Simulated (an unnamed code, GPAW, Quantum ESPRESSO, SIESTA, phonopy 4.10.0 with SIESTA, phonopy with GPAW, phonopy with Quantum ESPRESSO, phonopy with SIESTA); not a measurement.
# MgInH3 (Pm-3m): modes at Γ in several programs, part 2 of 2

Wanted: relaxed cell and Γ modes of MgInH3 (Pm-3m), from more than one program.

Quantum ESPRESSO 7.5; DFT LDA, plane waves, GBRV ultrasoft pseudopotentials (first level; the others are named where they enter).

So far, highest optical zone-centre mode (no LO-TO term) (cm⁻¹): step 5 (from forces to phonons, Quantum ESPRESSO LDA (own cell)) 1328; step 8 (from forces to phonons, GPAW LDA (own cell)) 1311.

The structure was built from a prototype and need not be the compound's stable phase.

## (10) Forces on displaced atoms, SIESTA LDA TZP

Strictly confined atomic orbitals (TZP) keep the basis small; forces then carry an error of the basis and a ripple from the real-space grid.

This step: DFT LDA, numerical atomic orbitals (TZP), PseudoDojo norm-conserving pseudopotentials converted to PSML (SIESTA 5.4.2).

Input file forces.py:

```python
import os
import numpy as np
from ase.io import read, write
from ase.units import Rydberg
from ase.calculators.siesta import Siesta
from ase.calculators.siesta.parameters import Species
from glob import glob

def calculator(label):
    return Siesta(label='siesta', directory=label, command='mpirun -n 4 siesta < PREFIX.fdf > PREFIX.out', xc='PW92', basis_set='TZP',
                  energy_shift=0.005 * Rydberg, mesh_cutoff=800 * Rydberg, spin='non-polarized', pseudo_path=os.path.abspath('pseudo'), symlink_pseudos=True,
                  species=[Species(symbol=e, basis_set='TZP', pseudopotential=e + '.psml') for e in ['In', 'Mg', 'H']],
                  fdf_arguments={'kgrid.MonkhorstPack': ['10 0 0 0.0', '0 10 0 0.0', '0 0 10 0.0'], 'SCF.DM.Tolerance': 1e-6, 'MaxSCFIterations': 200, 'SCF.MustConverge': True,
                                 'ElectronicTemperature': '0.1 eV', 'SCF.Mixer.Weight': 0.2, 'SCF.Mixer.History': 8, 'Diag.ParallelOverK': True,
                                 'Grid.CellSampling': ['0.5 0.5 0.0', '0.5 0.0 0.5', '0.0 0.5 0.5']})

forces = []
for name in sorted(glob('POSCAR-*')):
    atoms = read(name, format='vasp')
    atoms.calc = calculator(name.replace('POSCAR', 'disp'))
    forces.append(atoms.get_forces())
    print(name, 'energy', round(atoms.get_potential_energy(), 6), 'eV  largest force', round(float(abs(forces[-1]).max()), 5), 'eV/A', flush=True)
np.save('forces.npy', np.array(forces))
```

Input file POSCAR:

```
In Mg H 
 1.0000000000000000
     3.8612687999999986    0.0000000000000000    0.0000000000000000
     0.0000000000000000    3.8612687999999986    0.0000000000000000
     0.0000000000000000    0.0000000000000000    3.8612687999999986
 In  Mg  H  
   1   1   3
Direct
  0.0000000000000000  0.0000000000000000  0.0000000000000000
  0.4999999999999999  0.4999999999999999  0.4999999999999999
  0.4999999999999999  0.4999999999999999  0.0000000000000000
  0.4999999999999999  0.0000000000000000  0.4999999999999999
  0.0000000000000000  0.4999999999999999  0.4999999999999999
```

Input file displace.py:

```python
import phonopy
from phonopy.interface.calculator import read_crystal_structure, write_supercells_with_displacements

cell, info = read_crystal_structure('POSCAR', interface_mode='vasp')
ph = phonopy.Phonopy(cell, supercell_matrix=[1, 1, 1], primitive_matrix='P')
ph.generate_displacements(distance=0.01)
write_supercells_with_displacements('vasp', ph.supercell, ph.supercells_with_displacements)
ph.save('phonopy_disp.yaml')
print(len(ph.supercells_with_displacements), 'displaced supercells of', len(ph.supercell), 'atoms')
```

Launch:

```
$ python displace.py
$ python forces.py
```

Worked out from the results:

| Item | Value |
| --- | --- |
| net force left over, by displaced cell | 2.20e-4, 8.00e-5, 1.70e-4 eV/Å |

The largest force components lie between 0.015 and 0.054 eV/Å.

## (11) Force constants by phonopy, SIESTA LDA TZP

Input file phonons.py:

```python
import numpy as np
import phonopy

ph = phonopy.load('phonopy_disp.yaml', produce_fc=False, is_nac=False)
f = np.load('forces.npy')
ph.forces = f - f.mean(axis=1, keepdims=True)
ph.produce_force_constants()
ph.symmetrize_force_constants()
ph.run_qpoints([[0, 0, 0]])
print('THz', np.round(ph.qpoints.frequencies[0], 3))
ph.set_irreps([0, 0, 0], degeneracy_tolerance=0.05)
ph.show_irreps()
```

Launch:

```
$ python phonons.py
```

Numbers from this step:

```
highest optical zone-centre mode (no LO-TO term) : 1343 cm⁻¹
lowest optical zone-centre mode                  : -264.4 cm⁻¹
```

No LO-TO term; unit eigenvectors of the mass-weighted matrix. The modes at Γ (shares of kinetic energy by element, %) (negative means imaginary):

```csv
mode,frequency (cm⁻¹),symmetry,In %,Mg %,H %
1,-264.4,T1u,6,5,90
2,-264.4,T1u,6,5,90
3,-264.4,T1u,6,5,90
4,0.0,T1u,81,17,2
5,0.0,T1u,81,17,2
6,0.0,T1u,81,17,2
7,200.7,T1u,14,77,10
8,200.7,T1u,14,77,10
9,200.7,T1u,14,77,10
10,444.5,T2u,0,0,100
11,444.5,T2u,0,0,100
12,444.5,T2u,0,0,100
13,1343.0,T1u,0,2,98
14,1343.0,T1u,0,2,98
15,1343.0,T1u,0,2,98
```

The highest optical mode goes from 1328 cm⁻¹ in the first level to 1343 cm⁻¹ in the same cell.

## (12) The two compared: Quantum ESPRESSO LDA GBRV ultrasoft 45 (own cell) and SIESTA LDA TZP

Worked out from the results:

```yaml
root_mean_square_difference: 35.68 cm⁻¹
largest_difference: 58.28 cm⁻¹
```

Optical modes, paired by symmetry label. Frequencies side by side, by row:

```csv
q (reciprocal lattice),mode,Quantum ESPRESSO LDA GBRV ultrasoft 45 (own cell) (cm⁻¹),SIESTA LDA TZP (cm⁻¹)
0 0 0,1,-206.1,-264.4
0 0 0,2,-206.1,-264.4
0 0 0,3,-206.1,-264.4
0 0 0,7,228.3,200.7
0 0 0,8,228.3,200.7
0 0 0,9,228.3,200.7
0 0 0,10,471.3,444.5
0 0 0,11,471.3,444.5
0 0 0,12,471.3,444.5
0 0 0,13,1328,1343
0 0 0,14,1328,1343
0 0 0,15,1328,1343
```

The largest difference on the solved modes is 58.3 cm⁻¹, 4.4 % of the first level's highest frequency, on a mode that goes from 206i to 264i cm⁻¹.

## (13) All levels side by side

Results are set side by side.

Optical modes at the zone centre, no LO-TO term. Levels:

```csv
level,volume (Å³/atom),highest (cm⁻¹),median (cm⁻¹),lowest optical (cm⁻¹),imaginary modes
Quantum ESPRESSO LDA GBRV ultrasoft 45 (own cell),11.51,1328,349.8,-206.1,3
GPAW LDA 650 (own cell),11.61,1311,348.1,-210.3,3
SIESTA LDA TZP,11.51,1343,322.6,-264.4,3
```

The highest mode spans 1310.7 to 1343.0 cm⁻¹ over the rows.

## (14) Results

| Property | Result |
| --- | --- |
| space group after relaxation | Pm-3m |
| highest and lowest optical mode, Quantum ESPRESSO LDA GBRV ultrasoft 45 (own cell) | 1328 and -206 cm⁻¹ |
| highest and lowest optical mode, GPAW LDA 650 (own cell) | 1311 and -210 cm⁻¹ |
| highest and lowest optical mode, SIESTA LDA TZP | 1343 and -264 cm⁻¹ |
| highest optical zone-centre mode (no LO-TO term) (first level) | 1328 cm⁻¹ |

With Quantum ESPRESSO LDA the optical modes of MgInH3 at the zone centre run from 206i to 1328 cm⁻¹, so the structure is a saddle point at this level. Without the LO-TO term the highest polar mode is the transverse one. In the first level's cell, SIESTA LDA TZP misses Quantum ESPRESSO LDA GBRV ultrasoft 45 by 2.7 % of its highest frequency (root mean square). Each in its own relaxed cell, GPAW LDA 650 misses Quantum ESPRESSO LDA GBRV ultrasoft 45 by 0.69 % of its highest frequency (root mean square). GPAW LDA 650 (own cell) and SIESTA LDA TZP stand 2.7 % apart by the same measure. Imaginary modes count as negative numbers here; near zero a small change of the force constants moves a frequency far, so these shares overstate differences in soft modes and another measure could rank the levels otherwise. Every level has imaginary modes at the zone centre, so this structure is a saddle point. No LO-TO term was added to the displaced-cell results, so polar modes near Γ lack their splitting. These are harmonic frequencies at zero temperature: anharmonic shifts and linewidths and thermal expansion are left out. The unnamed code's run uses PAW files made for PBE under another functional. The structure is a hypothetical one, built on a prototype. The electrons are smeared by 0.1 eV in the forces, which acts like an electron temperature; in a metal or semimetal, modes can move by several per cent with it and with the k mesh.

[Host names and launcher messages were left out of these logs when they were recorded.]

[Logs are printed without paths, hosts, clocks, repeated set-up lines and the standing remarks that a program may print on its own settings, such as how far it seeks lower states.]

[Hosts, paths, dates, database ids (printed as entryN), source tags and the programs' standing remarks are cut or masked in the printed files.]
